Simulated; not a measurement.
# CCH3 on Al(110), ontop start, 2x2 cell: work function, bands and core levels, part 3 of 3

Aim: how the adsorbate changes the work function, the valence spectrum and the core levels in CCH3 on Al(110), ontop start, 2x2 cell.

DFT, PBE, plane-wave PAW, default files, scalar-relativistic.

So far, work function, upper face (eV): step 2 (the clean face) 3.95; step 3 (relaxing the atoms) 3.72; step 4 (layer-resolved bands, DOS and potential) 3.75.

## (5) Core holes (continued)

Each level is the free energy with the hole less that without it. The electron goes to the Fermi level, so the difference is a binding energy from E_F. The hole's nearest image is 5.7 Å away, and the holes carry no spin, so absolute levels are rough.

```tsv
atom	region	shell	level (eV)	shift (eV)	potential at nucleus, shift (V)	j lines (eV)	doubts
C4	adsorbate	1s	283.98	+2.40	+0.42	-	-
C5	adsorbate	1s	281.59	+0.00	+0.00	-	-
Al6	layer 1	2p	72.80	-0.13	-0.44	73.08 / 72.66	-
Al9	layer 1	2p	72.84	-0.08	+0.01	73.12 / 72.71	-
Al14	layer 3	2p	72.93	+0.00	+0.00	73.20 / 72.79	-
```

Levels of p, d and f shells are means over their two j lines, weighted by degeneracy; the splitting comes from the atom's own solve. Shifts count from the last listed atom of each element. A higher potential at the nucleus binds core electrons more tightly, so that column is a rough initial-state shift.

The C 1s lines of the listed atoms alone (other atoms of the cell aren't counted), as Gaussians 0.5 eV wide, no depth weighting. Table of intensity by C 1s level; read off at these points:

```tsv
C 1s level (eV)	intensity (%)
280.6	0.00215
280.8	0.109
281.0	2.26
281.2	19.4
281.4	68.4
281.6	99.8
281.8	60.0
282.0	14.9
282.2	1.53
282.4	0.0647
282.6	0.00113
282.8	0
283.0	0.00219
283.2	0.111
283.4	2.30
283.6	19.6
283.8	68.8
284.0	99.7
284.2	59.6
284.4	14.7
284.6	1.49
284.8	0.0629
285.0	0.00110
```

The Al 2p lines of the listed atoms alone (other atoms of the cell aren't counted), as Gaussians 0.8 eV wide, no depth weighting. Intensity against Al 2p level; read off at these points:

```tsv
Al 2p level (eV)	intensity (%)
71.2	0.00443
71.4	0.0492
71.6	0.390
71.8	2.20
72.0	8.91
72.2	25.9
72.4	54.5
72.6	84.8
72.8	99.8
73.0	91.6
73.2	67.3
73.4	39.7
73.6	18.4
73.8	6.50
74.0	1.71
74.2	0.326
74.4	0.0450
74.6	0.00443
```

## (6) Other settings: basis.xc_grid = 4

This step: DFT, PBE, plane-wave PAW, default files, scalar-relativistic; changed: basis.xc_grid = 4.

Some settings are changed to see whether the read-outs move.

input.yaml reads:

```yaml
crystal:
  lattice:
    - [8.08, 0.0, 0.0]
    - [0.0, 5.713422792, 0.0]
    - [0.0, 0.0, 24.543422792]
  atoms:
    - { symbol: H, position: [-0.0851150635, -0.2499983744, 0.6543156506] }
    - { symbol: H, position: [0.7431802543, -0.0947176353, 0.6278983718] }
    - { symbol: H, position: [0.7427773406, 0.5956118317, 0.6278867684] }
    - { symbol: C, position: [-0.1777091781, -0.2497518041, 0.6214062224] }
    - { symbol: C, position: [-0.0974112887, -0.2499218252, 0.5651068969] }
    - { symbol: Al, position: [0.0176611127, 0.0224329829, 0.5354310968] }
    - { symbol: Al, position: [0.4903361926, 0.0023925457, 0.5344360383] }
    - { symbol: Al, position: [0.0176240577, 0.4776664627, 0.5354418851] }
[... 13 atom lines left out ...]
    - { symbol: Al, position: [0.0, 0.0, 0.30558085] }
    - { symbol: Al, position: [0.5, 0.0, 0.30558085] }
    - { symbol: Al, position: [0.0, 0.5, 0.30558085] }
    - { symbol: Al, position: [0.5, 0.5, 0.30558085] }
kpoints:
  mp_grid: { grid: [6, 8, 1] }
scf:
  occupations: { method: fermi_dirac, width: 0.05 }
  n_extra_bands: 29
hamiltonian:
  xc: pbe
  pseudopotentials: { kind: paw }
output:
  forces: true
  write_potential: true
  volumetric_format: []
  dos:
    projected:
      site_lists:
        adsorbate: [0, 1, 2, 3, 4]
        layer_1: [5, 6, 7, 8]
        layer_2: [9, 10, 11, 12]
        layer_3: [13, 14, 15, 16]
        other_layers: [17, 18, 19, 20, 21, 22, 23, 24]
    de: 0.05
    e_range: [-30, 12]
    method: { smearing: { sigma: 0.15, scheme: gaussian } }
efield:
  axis: 3
  dipole_correction: true
basis:
  xc_grid: 4
```

Started as:

```
> dft run input.yaml --threads 4 --pin off --max-ram 12288MiB --backend cpu --events-out ev --progress --plain --runs-dir out
```

Wall time 35 s (4 threads of Intel Xeon 6975P-C (Granite Rapids), shared host); peak memory 3.6 GiB; 2.3 min of CPU time.

This step gave:

```
free energy : -11293.8891 eV
```

The DOS has structure finer than the step of the table below, so its rows give means over 1 eV, whole bins alone (the curve runs from -16.4 to 4.22 eV). Peaks (eV: height): total -6.4: 10.5, -2.1: 11.1, -0.9: 9.64, 1.3: 11.2; Al 3p -2.2: 7.45, 1.2: 7.62, 3.2: 8.44, 3.7: 8.09; Al 3s -4.8: 2.81, 0.0: 3.07, 1.0: 2.89, 3.2: 3.04; C 2p -10.7: 0.774, -6.4: 4.26; H 1s -14.4: 1.58, -10.7: 0.492, -6.4: 1.72.

DOS against E, zero at the Fermi level; means over each step; values in states/eV/cell:

```tsv
E (eV)	total	Al 3p	Al 3s	C 2p	H 1s	C 2s
-15	0.428	0.0326	0.0111	0.0246	0.0956	0.259
-14	1.57	0.120	0.0405	0.0904	0.352	0.954
-13	0	0	0	0	0	0
-12	0	0	0	0	0	0
-11	1.75	0.356	0.490	0.255	0.160	0.473
-10	2.18	0.839	0.903	0.117	0.0818	0.226
-9	2.58	1.45	1.03	0.0387	0.0169	0.0421
-8	4.24	2.44	1.55	0.139	0.0349	0.0562
-7	5.60	2.74	1.52	0.961	0.300	0.0353
-6	8.39	3.37	1.93	2.18	0.817	0.0118
-5	7.07	3.67	2.42	0.733	0.181	0.00958
-4	6.62	3.79	2.18	0.451	0.103	0.0239
-3	8.65	5.44	2.29	0.640	0.125	0.0269
-2	9.47	6.49	1.90	0.783	0.115	0.0249
-1	8.29	5.60	1.96	0.403	0.0435	0.0328
0	9.05	5.71	2.55	0.286	0.0317	0.0409
1	10.9	7.30	2.66	0.187	0.0230	0.0579
2	10.4	6.85	2.31	0.158	0.0392	0.0643
3	12.4	7.46	2.45	0.179	0.127	0.125
```

The two runs compared:

```tsv
quantity	this run	base run	difference
DOS at the Fermi level (states/eV/cell)	9.6808	9.6809	-1.0e-4
```

The work function move by 0.00 eV at most against the base run, so this change doesn't matter for them.

## (7) What came out

```yaml
work_function: 3.75 eV (other face 3.96 eV)
change_from_the_clean_face: -0.20 eV
c_core_shifts_among_the_listed_atoms_from_the_last_listed_one: +0.00 to +2.40 eV
al_core_shifts_among_the_listed_atoms_from_the_last_listed_one: -0.13 to +0.00 eV
```

**Reading.** The Fermi level of CCH3 on Al(110), ontop start, 2x2 cell lies 3.75 eV (other face 3.96 eV) below the vacuum, a change of -0.20 eV from the clean face. Only the strongest levels a point were stored, too few to count surface states. The group slid 1.6 Å sideways from its starting site. After relaxation C5 stands 0.74 Å above the top layer, bonded to 3 Al atoms at 1.95 to 2.09 Å. The bare lower face differs from the lower face of the clean 1×1 slab by 0.02 eV, a measure of the error from mesh and slab. Core shifts: C +0.00 to +2.40 eV; Al -0.13 to +0.00 eV. Among the sites run, the most bound C 1s level is that of C4 (adsorbate), bonded to 3 H and 1 C; the least bound, 2.40 eV shallower, that of C5 (adsorbate), bonded to 3 Al and 1 C. That is the order that electronegative neighbours give as a rule, though screening of the hole enters too. At 21.2 eV the valence spectrum has its highest listed peaks within 10.8 eV at 2.1 eV (C 2p), 2.5 eV (C 2p) and 6.4 eV (C 2p). At 1486.7 eV the valence spectrum has its highest listed peaks within 13 eV at 0.9 eV (Al 3s), 2.1 eV (Al 3s), 2.6 eV (Al 3s), 3.4 eV (Al 3s) and 4.8 eV (Al 3s). The shell named is the one with most of the intensity, cross sections included, not always the one with most states there. In the main run, from 1486.7 eV towards hard X-rays the Al 3s share grows by 15 points, as its cross section falls more slowly with photon energy than those of the shells it gains on. The slab's own atoms span 5.6 Å, so bulk bands appear as a few quantum-well levels, and states of the two faces can mix.

[Logs are printed without paths, hosts, clocks, repeated set-up lines and the standing remarks that a program may print on its own settings, such as how far it seeks lower states.]

[Hosts, paths, dates, database ids (printed as entryN), source tags and the programs' standing remarks are cut or masked in the printed files.]

[Maps of the electrostatic potential energy from the program leave out the sawtooth potential of an applied field or a dipole correction, so their vacuum need not be flat; work functions include it.]
